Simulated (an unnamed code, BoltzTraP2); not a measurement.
# Ag3SF (invented, antiperovskite type): band edges, effective masses and transport, part 2 of 3

Wanted: the gap, valleys, effective masses and constant-relaxation-time transport of Ag3SF (invented, antiperovskite type).

unnamed code; DFT PBEsol, scalar-relativistic, plane waves, PAW.

So far. Step 2 (A first look on a coarse mesh): The cell starts stretched (-6.5 GPa), and the mesh shows no gap.

### Step 3. Relaxing the structure, smearing width 0.1 eV

Band edges move by tens of meV for each per cent of volume, so cell and ions are relaxed before anything is read from the bands.

The input, input.yaml:

```yaml
crystal:
  lattice:
    - [5.98, 0.0, 0.0]
    - [0.0, 5.98, 0.0]
    - [0.0, 0.0, 5.98]
  atoms:
    - { symbol: F, position: [0.0, 0.0, 0.0] }
    - { symbol: S, position: [0.5, 0.5, 0.5] }
    - { symbol: Ag, position: [0.5, 0.5, 0.0] }
    - { symbol: Ag, position: [0.5, 0.0, 0.5] }
    - { symbol: Ag, position: [0.0, 0.5, 0.5] }
kpoints:
  mp_grid: { grid: [6, 6, 6] }
hamiltonian:
  xc: pbesol
scf:
  occupations: { method: gaussian, width: 0.1 }
output:
  forces: true
  stress: true
  eigenvalues: true
  write_density: true
  write_potential: true
  elf: true
  volumetric_format: npy
relax:
  adjacent_minimum: "off"
  f_tol: 0.005
  max_steps: 80
  cell: { stress_tol: 0.05 }
```

Started as:

```
$ dft run input.yaml --threads 4 --pin off --max-ram 9216MiB --backend cpu --events-out ev --progress --plain --runs-dir out
```

Numbers of over 12 decimals in the logs are rounded to 6 here.

What it wrote:

```text
[...]
Crystal: 5 atoms, lattice volume = 213.847 Å³
Basis set: ecut = 420 eV, 4139 PW (Γ), exchange–correlation on 80×80×80 points (8 copies of the dense FFT grid, shifted against one another)
Bands: 42, of which v1, the nominal top of the filled ones, is band 35 counted from 1 (34 counted from 0)
Symmetry: 48 space group operations
[...]
k-points: 20 of 216
[...]
SCF iter   1: F=—  HF=-24245.186773 eV  |F-HF|=—  |Δ(HF+E_count)|=         —  Δρ=5.78e-3  dr2=7.29e-2  ethr=1.77e-3  ⟨swp⟩=7.1  Hψ=3147  notcnv=0
[...]
SCF iter   9: F=-24245.183213 eV  HF=-24245.183213 eV  |F-HF|=7.25e-9  |Δ(HF+E_count)|=   2.41e-7  Δρ=3.48e-6  dr2=4.41e-8  ethr=1.43e-10  ⟨swp⟩=13.3  Hψ=5556  notcnv=0
SCF 1 converged in 9 iterations: F = -24245.183213 eV  dr2 = 4.41e-8
[...]
relax step   1: F+E_penalty+E_count = -24245.18321304 eV  Δ(F+E_penalty+E_count) = +0.000e0 eV  max|allowed force component| = 8.772e-29 eV/Å  Δτ_max = 0.0000 Å  P = -6.472 GPa  Ω = 213.847 Å³  (9 SCF iters, dr2 threshold 1.00e-7 eV, accepted)
Crystal: 5 atoms, lattice volume = 184.072 Å³
Basis set: ecut = 420 eV, 3695 PW (Γ), exchange–correlation on 80×80×80 points (8 copies of the dense FFT grid, shifted against one another)
[...]
SCF iter   1: F=—  HF=-24246.738884 eV  |F-HF|=—  |Δ(HF+E_count)|=         —  Δρ=3.62e-2  dr2=3.42e0  ethr=3.10e-3  ⟨swp⟩=8.1  Hψ=3475  notcnv=0
[...]
SCF iter   9: F=-24246.493453 eV  HF=-24246.493453 eV  |F-HF|=1.62e-7  |Δ(HF+E_count)|=   7.60e-8  Δρ=8.26e-6  dr2=2.14e-7  ethr=7.14e-10  ⟨swp⟩=12.0  Hψ=5770  notcnv=0
SCF 2 converged in 9 iterations: F = -24246.493453 eV  dr2 = 2.14e-7
[...]
relax step   2: F+E_penalty+E_count = -24246.49345308 eV  Δ(F+E_penalty+E_count) = -1.310e0 eV  max|allowed force component| = 5.459e-29 eV/Å  Δτ_max = 0.0000 Å  P = -7.478 GPa  Ω = 184.072 Å³  energy of the carried Pulay correction = +1.553e-2 eV  (9 SCF iters, dr2 threshold 5.00e-7 eV, accepted)
Crystal: 5 atoms, lattice volume = 157.197 Å³
Basis set: ecut = 420 eV, 3071 PW (Γ), exchange–correlation on 80×80×80 points (8 copies of the dense FFT grid, shifted against one another)
SCF iter   1: F=—  HF=-24248.044429 eV  |F-HF|=—  |Δ(HF+E_count)|=         —  Δρ=3.33e-2  dr2=2.32e0  ethr=3.10e-3  ⟨swp⟩=7.6  Hψ=3546  notcnv=0
[...]
SCF iter   8: F=-24247.835718 eV  HF=-24247.835718 eV  |F-HF|=4.35e-8  |Δ(HF+E_count)|=   5.31e-7  Δρ=5.16e-6  dr2=5.95e-8  ethr=7.14e-10  ⟨swp⟩=12.2  Hψ=5896  notcnv=0
SCF 3 converged in 8 iterations: F = -24247.835718 eV  dr2 = 5.95e-8
[...]
relax step   3: F+E_penalty+E_count = -24247.83571765 eV  Δ(F+E_penalty+E_count) = -1.342e0 eV  max|allowed force component| = 1.804e-29 eV/Å  Δτ_max = 0.0000 Å  P = -8.272 GPa  Ω = 157.197 Å³  energy of the carried Pulay correction = +3.169e-2 eV  (8 SCF iters, dr2 threshold 5.00e-7 eV, accepted)
[... from here on, the SCF cycles and remarks between the steps are left out ...]
relax step   4: F+E_penalty+E_count = -24249.10235214 eV  Δ(F+E_penalty+E_count) = -1.267e0 eV  max|allowed force component| = 3.673e-28 eV/Å  Δτ_max = 0.0000 Å  P = -8.033 GPa  Ω = 133.075 Å³  energy of the carried Pulay correction = +4.833e-2 eV  (9 SCF iters, dr2 threshold 5.00e-7 eV, accepted)
relax step   5: F+E_penalty+E_count = -24250.02971685 eV  Δ(F+E_penalty+E_count) = -9.274e-1 eV  max|allowed force component| = 2.014e-29 eV/Å  Δτ_max = 0.0000 Å  P = -4.647 GPa  Ω = 111.556 Å³  energy of the carried Pulay correction = +6.521e-2 eV  (8 SCF iters, dr2 threshold 5.00e-7 eV, accepted)
relax step   6: F+E_penalty+E_count = -24250.04863298 eV  Δ(F+E_penalty+E_count) = -1.892e-2 eV  max|allowed force component| = 1.801e-29 eV/Å  Δτ_max = 0.0000 Å  P = +6.884 GPa  Ω = 92.491 Å³  energy of the carried Pulay correction = +8.200e-2 eV  (8 SCF iters, dr2 threshold 5.00e-7 eV, accepted)
relax step   7: F+E_penalty+E_count = -24250.19953811 eV  Δ(F+E_penalty+E_count) = -1.509e-1 eV  max|allowed force component| = 1.941e-29 eV/Å  Δτ_max = 0.0000 Å  P = -1.117 GPa  Ω = 103.001 Å³  energy of the carried Pulay correction = +7.252e-2 eV  (8 SCF iters, dr2 threshold 5.00e-7 eV, accepted)
relax step   8: F+E_penalty+E_count = -24250.20815663 eV  Δ(F+E_penalty+E_count) = -8.619e-3 eV  max|allowed force component| = 1.233e-28 eV/Å  Δτ_max = 0.0000 Å  P = -0.038 GPa  Ω = 101.106 Å³  energy of the carried Pulay correction = +7.419e-2 eV  (6 SCF iters, dr2 threshold 5.00e-7 eV, accepted)
relax step   9: F+E_penalty+E_count = -24250.19657685 eV  Δ(F+E_penalty+E_count) = +1.158e-2 eV  max|allowed force component| = 3.365e-28 eV/Å  Δτ_max = 0.0000 Å  P = -0.170 GPa  Ω = 101.106 Å³  stress off target by 1.70e-1 GPa  SCF on the basis re-selected at this cell (its energy is not comparable with the rows above)  (7 SCF iters)
relax step  10: F+E_penalty+E_count = -24250.19699694 eV  Δ(F+E_penalty+E_count) = -4.201e-4 eV  max|allowed force component| = 1.893e-29 eV/Å  Δτ_max = 0.0000 Å  P = -0.000 GPa  Ω = 100.833 Å³  energy of the carried Pulay correction = +2.746e-4 eV  (6 SCF iters, dr2 threshold 7.23e-8 eV, accepted)
[...]
SCF iter   1: F=—  HF=-24250.196568 eV  |F-HF|=—  |Δ(HF+E_count)|=         —  Δρ=1.87e-5  dr2=5.69e-8  ethr=2.35e-7  ⟨swp⟩=3.0  Hψ=5299  notcnv=0
eigensolver tolerance schedule: the retry pair's looser diagonalisation over-reported the residual by 2889.16 of it (diagonalisation noise at 0.28 of the residual, at the tolerance the schedule requests for it); recorded, not acted on — ethr = c·dr2/N_el stays at c = 1.0e-1
[...]
SCF iter   2: F=—  HF=-24250.196671 eV  |F-HF|=—  |Δ(HF+E_count)|=   1.03e-4  Δρ=8.30e-6  dr2=2.55e-8  ethr=8.13e-11  ⟨swp⟩=2.9  Hψ=1795  notcnv=0
[...]
SCF iter   6: F=-24250.196671 eV  HF=-24250.196671 eV  |F-HF|=1.46e-11  |Δ(HF+E_count)|=  4.37e-11  Δρ=1.37e-7  dr2=2.64e-11  ethr=1.00e-12  ⟨swp⟩=5.3  Hψ=3531  notcnv=0
SCF 11 converged in 6 iterations: F = -24250.196671 eV  dr2 = 2.64e-11
relax step  11: F+E_penalty+E_count = -24250.19667115 eV  Δ(F+E_penalty+E_count) = +3.258e-4 eV  max|allowed force component| = 1.367e-29 eV/Å  Δτ_max = 0.0000 Å  P = -0.003 GPa  Ω = 100.833 Å³  stress off target by 3.28e-3 GPa  SCF on the basis re-selected at this cell (its energy is not comparable with the rows above)  (6 SCF iters)
[...]
SCF converged after 6 iterations
Free energy (F): -24250.196671 eV
[...]
Internal energy: -24250.196671 eV  (E = F + TS)
E sigma→0 (E₀):  -24250.196671 eV
Fermi energy:    8.838246 eV
[...]
--- Stress (GPa, compression-positive) ---
       -0.003280       0.000000       0.000000
        0.000000      -0.003280      -0.000000
        0.000000      -0.000000      -0.003280
  P = ⅓ Tr σ = -0.0033 GPa (-0.033 kbar)
--- Band table (eV; the first three rows and the last of 20) ---
  k-point 0: bands = [... 31 lower, 5.7607, 7.2154, 7.2154, 7.2154, 9.6309, 11.7558, 11.7558, 15.7684, ... 3 higher]
  k-point 1: bands = [... 31 lower, 5.7771, 7.2176, 7.2540, 7.2540, 10.0249, 11.8192, 11.9269, 15.6584, ... 3 higher]
  k-point 2: bands = [... 31 lower, 6.1774, 7.2164, 7.3252, 7.3252, 10.3863, 11.9747, 12.7645, 15.2650, ... 3 higher]
  k-point 19: bands = [... 31 lower, 6.8148, 7.9939, 7.9939, 7.9939, 11.3680, 11.3680, 11.3680, 15.8021, ... 3 higher]
--- Relaxed structure (9 steps of the walk, 9 accepted, 2 SCFs on fresh bases) ---
  F+E_penalty+E_count = -24250.19667115 eV   max|allowed force component| = 1.367e-29 eV/Å   (the final SCF, on the basis selected at the relaxed cell)
  cell:  # Å, volume = 100.8328 Å³
    - [4.654438, 0, 0]
    - [0, 4.654438, 0]
    - [0, 0, 4.654438]
  atoms:
    - { symbol: F, position: [0, 0, 0] }
    - { symbol: S, position: [0.5, 0.5, 0.500000] }
    - { symbol: Ag, position: [0.5, 0.5, 0] }
    - { symbol: Ag, position: [0.5, 0, 0.500000] }
    - { symbol: Ag, position: [0, 0.5, 0.500000] }
```

It took 28 s on 4 threads of Intel Xeon Platinum 8259CL at 2.50GHz (Skylake/Cascade Lake), shared host; peak memory 0.66 GiB.

Relaxation path:

```csv
step,energy less that of the first step (eV),largest force component (eV/Å),pressure (GPa),volume (Å³)
1,0.0000,0.0000,-6.47,213.85
2,-1.3102,0.0000,-7.48,184.07
3,-2.6525,0.0000,-8.27,157.20
4,-3.9191,0.0000,-8.03,133.07
5,-4.8465,0.0000,-4.65,111.56
6,-4.8654,0.0000,6.88,92.49
7,-5.0163,0.0000,-1.12,103.00
8,-5.0249,0.0000,-0.04,101.11
9*,-5.0134,0.0000,-0.17,101.11
10,-5.0138,0.0000,0.00,100.83
11*,-5.0135,0.0000,0.00,100.83
```

Relaxation steps marked * repeat the geometry before them on a plane-wave basis chosen anew for their cell, so energy and pressure can jump there.

The run keeps the 48 symmetry operations that it works with, so distortions that break them were not tested.

```csv
cell as run,before,after,change
a (Å),5.980,4.654,-22.2 %
b (Å),5.980,4.654,-22.2 %
c (Å),5.980,4.654,-22.2 %
volume (Å³/atom),42.77,20.17,-52.8 %
```

Final coordinates:

```xyz
5
Lattice="4.6544 0.0000 0.0000 0.0000 4.6544 0.0000 0.0000 0.0000 4.6544" Properties=species:S:1:pos:R:3 pbc="T T T"
F     0.0000    0.0000    0.0000
S     2.3272    2.3272    2.3272
Ag    2.3272    2.3272    0.0000
Ag    2.3272    0.0000    2.3272
Ag    0.0000    2.3272    2.3272
```

This step gave:

```
free energy                         : -24250.1967 eV
pressure                            : -0.003280 GPa
energy per atom                     : -4850.0393 eV
volume per atom                     : 20.17 Å³
VBM k                               : 0, -0.5, -0.5
CBM k                               : 0, 0, 0
gap on the ground-state mesh        : 1.598 eV
direct gap on the ground-state mesh : 2.415 eV
```

ELF in the ac plane at fractional y = 0.500, with atoms of S and Ag within 0.2 Å of it. It is the smooth field of the valence electrons, not physical close to the nuclei.

Values, 13 rows by 14 columns, each cell a mean:
```
0.03 0.04 0.09 0.17 0.33 0.52 0.68 0.75 0.62 0.44 0.25 0.13 0.06 0.04
0.08 0.07 0.07 0.12 0.21 0.34 0.46 0.49 0.42 0.28 0.17 0.10 0.07 0.07
0.17 0.14 0.10 0.11 0.17 0.21 0.25 0.26 0.23 0.19 0.14 0.10 0.12 0.16
0.32 0.26 0.17 0.17 0.35 0.52 0.60 0.62 0.57 0.46 0.26 0.15 0.21 0.30
0.54 0.46 0.28 0.21 0.58 0.77 0.77 0.74 0.78 0.73 0.40 0.20 0.36 0.51
0.74 0.62 0.38 0.25 0.68 0.75 0.38 0.20 0.56 0.79 0.48 0.25 0.49 0.69
0.82 0.67 0.41 0.26 0.70 0.72 0.21 0.04 0.44 0.79 0.49 0.27 0.52 0.75
0.63 0.54 0.33 0.23 0.64 0.78 0.64 0.54 0.72 0.78 0.44 0.22 0.43 0.59
0.42 0.35 0.21 0.19 0.47 0.68 0.76 0.77 0.74 0.62 0.33 0.17 0.27 0.39
0.22 0.19 0.13 0.13 0.22 0.30 0.35 0.36 0.33 0.27 0.18 0.12 0.15 0.21
0.11 0.10 0.08 0.11 0.17 0.24 0.32 0.35 0.30 0.21 0.14 0.09 0.08 0.10
0.05 0.05 0.08 0.15 0.28 0.46 0.60 0.64 0.55 0.38 0.21 0.12 0.06 0.05
0.03 0.04 0.09 0.19 0.35 0.55 0.74 0.82 0.66 0.48 0.27 0.15 0.07 0.03
```
Columns run along a (4.7 Å), rows up along c (4.7 Å). Atoms in or near the plane, at fractional coordinates: S at (0.50, 0.50), Ag at (0.50, 0.00), Ag at (0.00, 0.50).

Valence density in the ac plane at fractional y = 0.500, with atoms of S and Ag within 0.2 Å of it. It is the smooth field of the valence electrons, not physical close to the nuclei.

Values in e/Å³, 13 rows by 14 columns, each cell a mean:
```
 0  0  0  0  1  5 12 15  9  3  0  0  0  0
 0  0  0  0  0  2  4  5  3  1  0  0  0  0
 0  0  0  0  0  0  1  1  1  0  0  0  0  0
 1  1  0  0  0  0  1  1  1  0  0  0  0  1
 5  3  1  0  0  1  1  1  1  1  0  0  2  4
15  9  3  1  1  1  1  1  1  1  1  1  5 12
19 11  3  1  1  1  1  0  1  1  1  1  6 15
10  6  2  0  1  1  1  1  1  1  0  1  3  8
 2  1  0  0  0  1  1  1  1  0  0  0  1  2
 0  0  0  0  0  0  1  1  1  0  0  0  0  0
 0  0  0  0  0  1  2  2  1  1  0  0  0  0
 0  0  0  0  1  3  8 10  6  2  0  0  0  0
 0  0  0  0  1  6 15 19 11  3  0  0  0  0
```
Columns run along a (4.7 Å), rows up along c (4.7 Å). Atoms in or near the plane, at fractional coordinates: S at (0.50, 0.50), Ag at (0.50, 0.00), Ag at (0.00, 0.50).

Electrostatic potential energy in the ac plane at fractional y = 0.500, with atoms of S and Ag within 0.2 Å of it. With pseudopotentials it is smooth inside the atoms' cores, unlike the true potential.

Ten even steps from '0' (-33 eV) to '9' (13 eV), each cell a mean:
```
99996200148999
99998532368999
99999866789999
67899876789987
23688521378753
01376201047620
00376112037520
12587300158731
45788754688875
88999877789998
99998644579999
99997310258999
99996200037999
```
Columns run along a (4.7 Å; values clipped at the 3rd and 97th percentile), rows up along c (4.7 Å). Atoms in or near the plane, at fractional coordinates: S at (0.50, 0.50), Ag at (0.50, 0.00), Ag at (0.00, 0.50).

### Step 4. Relaxation, smearing width 0.02 eV

This relaxation starts from the cell in which the run before ended, with a plane-wave basis chosen for that cell.

input.yaml, the sections that differ from step 3:

```yaml
crystal:
  lattice:
    - [4.6544384453, 0.0, 0.0]
    - [0.0, 4.6544384453, 0.0]
    - [0.0, 0.0, 4.6544384453]
  atoms:
    - { symbol: F, position: [0.0, 0.0, 0.0] }
    - { symbol: S, position: [0.5, 0.5, 0.5] }
    - { symbol: Ag, position: [0.5, 0.5, 0.0] }
    - { symbol: Ag, position: [0.5, 0.0, 0.5] }
    - { symbol: Ag, position: [0.0, 0.5, 0.5] }
scf:
  occupations: { method: gaussian, width: 0.02 }
output:
  forces: true
  stress: true
  eigenvalues: true
# kpoints, hamiltonian, relax: as in step 3
```

What it wrote:

```text
[...]
Crystal: 5 atoms, lattice volume = 100.833 Å³
Basis set: ecut = 420 eV, 1935 PW (Γ), exchange–correlation on 64×64×64 points (8 copies of the dense FFT grid, shifted against one another)
Bands: 42, of which v1, the nominal top of the filled ones, is band 35 counted from 1 (34 counted from 0)
Symmetry: 48 space group operations
[...]
k-points: 20 of 216
[...]
--- Relaxed structure (1 steps of the walk, 1 accepted, 1 SCFs on fresh bases) ---
[...]
cell:  # Å, volume = 100.8328 Å³
    - [4.6544384453, 0.0, 0.0]
    - [0.0, 4.6544384453, 0.0]
    - [0.0, 0.0, 4.6544384453]
  atoms:
    - { symbol: F, position: [0.0, 0.0, 0.0] }
    - { symbol: S, position: [0.5, 0.5, 0.5] }
    - { symbol: Ag, position: [0.5, 0.5, 0.0] }
    - { symbol: Ag, position: [0.5, 0.0, 0.5] }
    - { symbol: Ag, position: [0.0, 0.5, 0.5] }
[key lines of the parts left out:]
SCF converged after 6 iterations
Free energy (F): -24250.196671 eV
Fermi energy:    8.832094 eV
P = ⅓ Tr σ = -0.0033 GPa (-0.033 kbar)
```

The job ended after 2.7 s (4 threads; peak memory 0.51 GiB; 9.2 s of CPU time).

Little changed from the start: no atom moved by 0.005 Å and no cell edge by 0.1 %.

Numbers from this step:

* pressure: -0.003281 GPa

### Step 5. Tight relaxation

The runs that follow take small differences, which need a base closer to rest than an ordinary relaxation gives.

input.yaml: that of step 4 with these lines changed.

```diff
@@ -16,3 +16,3 @@
 scf:
-  occupations: { method: gaussian, width: 0.02 }
+  occupations: { method: fixed }
 output:
@@ -23,4 +23,4 @@
   adjacent_minimum: "off"
-  f_tol: 0.005
-  max_steps: 80
-  cell: { stress_tol: 0.05 }
+  f_tol: 0.001
+  max_steps: 60
+  cell: { stress_tol: 0.01 }
```

What it wrote:

```text
[...]
Crystal: 5 atoms, lattice volume = 100.833 Å³
Basis set: ecut = 420 eV, 1935 PW (Γ), exchange–correlation on 64×64×64 points (8 copies of the dense FFT grid, shifted against one another)
Bands: 42, of which v1, the nominal top of the filled ones, is band 35 counted from 1 (34 counted from 0)
Symmetry: 48 space group operations
[...]
k-points: 20 of 216
[...]
--- Relaxed structure (1 steps of the walk, 1 accepted, 1 SCFs on fresh bases) ---
[...]
cell:  # Å, volume = 100.8328 Å³
    - [4.6544384453, 0.0, 0.0]
    - [0.0, 4.6544384453, 0.0]
    - [0.0, 0.0, 4.6544384453]
  atoms:
    - { symbol: F, position: [0.0, 0.0, 0.0] }
    - { symbol: S, position: [0.5, 0.5, 0.5] }
    - { symbol: Ag, position: [0.5, 0.5, 0.0] }
    - { symbol: Ag, position: [0.5, 0.0, 0.5] }
    - { symbol: Ag, position: [0.0, 0.5, 0.5] }
[key lines of the parts left out:]
SCF converged after 8 iterations
Free energy (F): -24250.196671 eV
Fermi energy:    8.032881 eV
P = ⅓ Tr σ = -0.0033 GPa (-0.033 kbar)
```

Run time: 3.4 s. Hardware: 4 threads; peak memory 0.51 GiB; 11 s of CPU time.

Little changed from the start: no atom moved by 0.005 Å and no cell edge by 0.1 %.

This step gave:

- pressure: -0.003285 GPa

### Step 6. Band mesh and path

A mesh of 10×10×10 points at fixed density shows where the extrema lie and feeds the interpolation.

input.yaml, the sections that differ from step 5:

```yaml
kpoints:
  mp_grid: { grid: [6, 6, 6] }
  band_path:
    path:
      - [[0.0, 0.0, 0.0], [0.0, 0.5, 0.0], [0.5, 0.5, 0.0], [0.0, 0.0, 0.0], [0.5, 0.5, 0.5], [0.0, 0.5, 0.0]]
      - [[0.5, 0.5, 0.5], [0.5, 0.5, 0.0]]
    npoints: 8
scf:
  occupations: { method: gaussian, width: 0.01 }
  n_extra_bands: 11
output:
  eigenvalues: true
  boltztrap: { nscf_kmesh: [10, 10, 10] }
checkpoint:
  read: start.run
  write: ck
  compress: false
  write_wavefunctions: false
  write_every: 100000
# crystal, hamiltonian: as in step 5
# relax: removed
```

What it wrote:

```text
Warning: checkpoint.read: basis.xc_grid differs: saved 2, current 1 (points along each axis for each point of the dense box; where the key is left out runs that use forces, runs that use the stress, dielectric runs by a finite field, finite-displacement phonons, runs of phonons.displacement_patterns under a GGA or a meta-GGA, phonons by method: dfpt, dielectric runs by the response, runs on support functions, runs on [...]
[...]
Crystal: 5 atoms, lattice volume = 100.833 Å³
Basis set: ecut = 420 eV, 1935 PW (Γ)
Bands: 46, of which v1, the nominal top of the filled ones, is band 35 counted from 1 (34 counted from 0)
Symmetry: 48 space group operations
[...]
k-points: 20 of 216
[...]
SCF iter   3: F=-24250.196704 eV  HF=-24250.196704 eV  |F-HF|=5.09e-11  |Δ(HF+E_count)|=  8.73e-11  Δρ=3.74e-7  dr2=6.50e-11  ethr=1.00e-12  ⟨swp⟩=1.0  Hψ=2019  notcnv=0
SCF 1 converged in 3 iterations: F = -24250.196704 eV  dr2 = 6.50e-11
[...]
NSCF: frozen V_eff on 50 k-points
[...]
SCF converged after 3 iterations
Free energy (F): -24250.196704 eV
[...]
Internal energy: -24250.196704 eV  (E = F + TS)
E sigma→0 (E₀):  -24250.196704 eV
Fermi energy:    8.831936 eV
[...]
--- Band table (eV; the first three rows and the last of 20) ---
  k-point 0: bands = [... 31 lower, 5.7608, 7.2155, 7.2155, 7.2155, 9.6309, 11.7558, 11.7558, 15.7684, ... 7 higher]
  k-point 1: bands = [... 31 lower, 5.7771, 7.2176, 7.2540, 7.2540, 10.0249, 11.8192, 11.9269, 15.6584, ... 7 higher]
  k-point 2: bands = [... 31 lower, 6.1774, 7.2164, 7.3252, 7.3252, 10.3863, 11.9747, 12.7646, 15.2650, ... 7 higher]
  k-point 19: bands = [... 31 lower, 6.8149, 7.9939, 7.9939, 7.9939, 11.3680, 11.3680, 11.3680, 15.8021, ... 7 higher]
```

It took 4.2 s on 4 threads; peak memory 0.49 GiB; 15 s of CPU time.

Electronic bands along the path, in eV, zero at the Fermi level of the run; v1 is the highest filled band, c1 the lowest empty one:

```csv
point,v4,v3,v2,v1,c1,c2,c3,c4
Γ,-3.07,-1.62,-1.62,-1.62,0.80,2.92,2.92,6.94
halfway,-2.85,-1.61,-1.54,-1.54,1.44,3.06,3.44,6.66
X,-2.45,-1.62,-1.48,-1.48,1.58,3.24,4.48,6.17
halfway,-2.04,-1.41,-1.28,-1.06,1.96,3.12,3.90,5.35
M,-1.68,-1.35,-0.80,-0.80,1.65,1.79,5.62,5.62
halfway,-2.37,-1.47,-1.43,-1.28,1.97,3.34,3.72,4.80
Γ,-3.07,-1.62,-1.62,-1.62,0.80,2.92,2.92,6.94
halfway,-2.07,-1.27,-1.27,-1.17,3.04,3.75,3.75,4.36
R,-2.02,-0.84,-0.84,-0.84,2.54,2.54,2.54,6.97
halfway,-1.66,-1.32,-1.02,-0.98,3.27,3.31,3.56,4.03
X,-2.45,-1.62,-1.48,-1.48,1.58,3.24,4.48,6.17
jump to R,-2.02,-0.84,-0.84,-0.84,2.54,2.54,2.54,6.97
halfway,-1.70,-1.14,-0.82,-0.82,2.11,3.54,3.69,3.69
M,-1.68,-1.35,-0.80,-0.80,1.65,1.79,5.62,5.62
```

On this path the gap is indirect, 1.60 eV, with the valence top at M and the conduction bottom at Γ. The least direct gap is 2.42 eV.

[end of part 2 of 3]

[Launcher and loader lines and one remark on files are left out of these logs.]

[Logs are printed without paths, hosts, clocks, repeated set-up lines and the standing remarks that a program may print on its own settings, such as how far it seeks lower states.]

[Hosts, paths, dates, database ids (printed as entryN), source tags and the programs' standing remarks are cut or masked in the printed files.]
